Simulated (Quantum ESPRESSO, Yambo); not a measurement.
Planning a run of Quantum ESPRESSO 7.5 on Te2W (2H monolayer). The input:

```
&control
  calculation = 'scf'
  prefix = 'x'
  outdir = 'o'
  pseudo_dir = 'pseudo'
/
&system
  ibrav = 0
  nat = 3
  ntyp = 2
  ecutwfc = 88.0
  nbnd = 36
  force_symmorphic = .true.
/
&electrons
  conv_thr = 1e-10
  electron_maxstep = 80
  mixing_beta = 0.5
/
ATOMIC_SPECIES
  W 183.84 W.upf
  Te 127.6 Te.upf
CELL_PARAMETERS angstrom
  3.5629589820 0.0000000000 0.0000000000
  -1.7814794910 3.0856129910 0.0000000000
  0.0000000000 0.0000000000 17.0000000000
ATOMIC_POSITIONS crystal
  W 0.3333333333 0.6666666667 0.5000000000
  Te 0.6666666667 0.3333333333 0.6068404157
  Te 0.6666666667 0.3333333333 0.3931595843
K_POINTS automatic
  12 12 1 0 0 0
```

```sh
OMP_NUM_THREADS=1 mpirun -n 8 pw.x -nk 8 -in pw.in > pw.out
```

Q: How long will it take on 8 MPI ranks of Arm Neoverse V1, shared host, and how much memory?

It took 55 s; on shared hardware allow 27 s to 1.8 min. Peak host memory was 1.6 GiB.

[Paths, hosts, dates, memory and timing lines, banners, echoed tables and standing remarks are left out of the program output.]

[Logs are printed without paths, hosts, clocks, repeated set-up lines and the standing remarks that a program may print on its own settings, such as how far it seeks lower states.]

[Runs of the session that timed out or met a known fault of the program may be left out.]

[Hosts, paths, dates, database ids (printed as entryN), source tags and the programs' standing remarks are cut or masked in the printed files.]
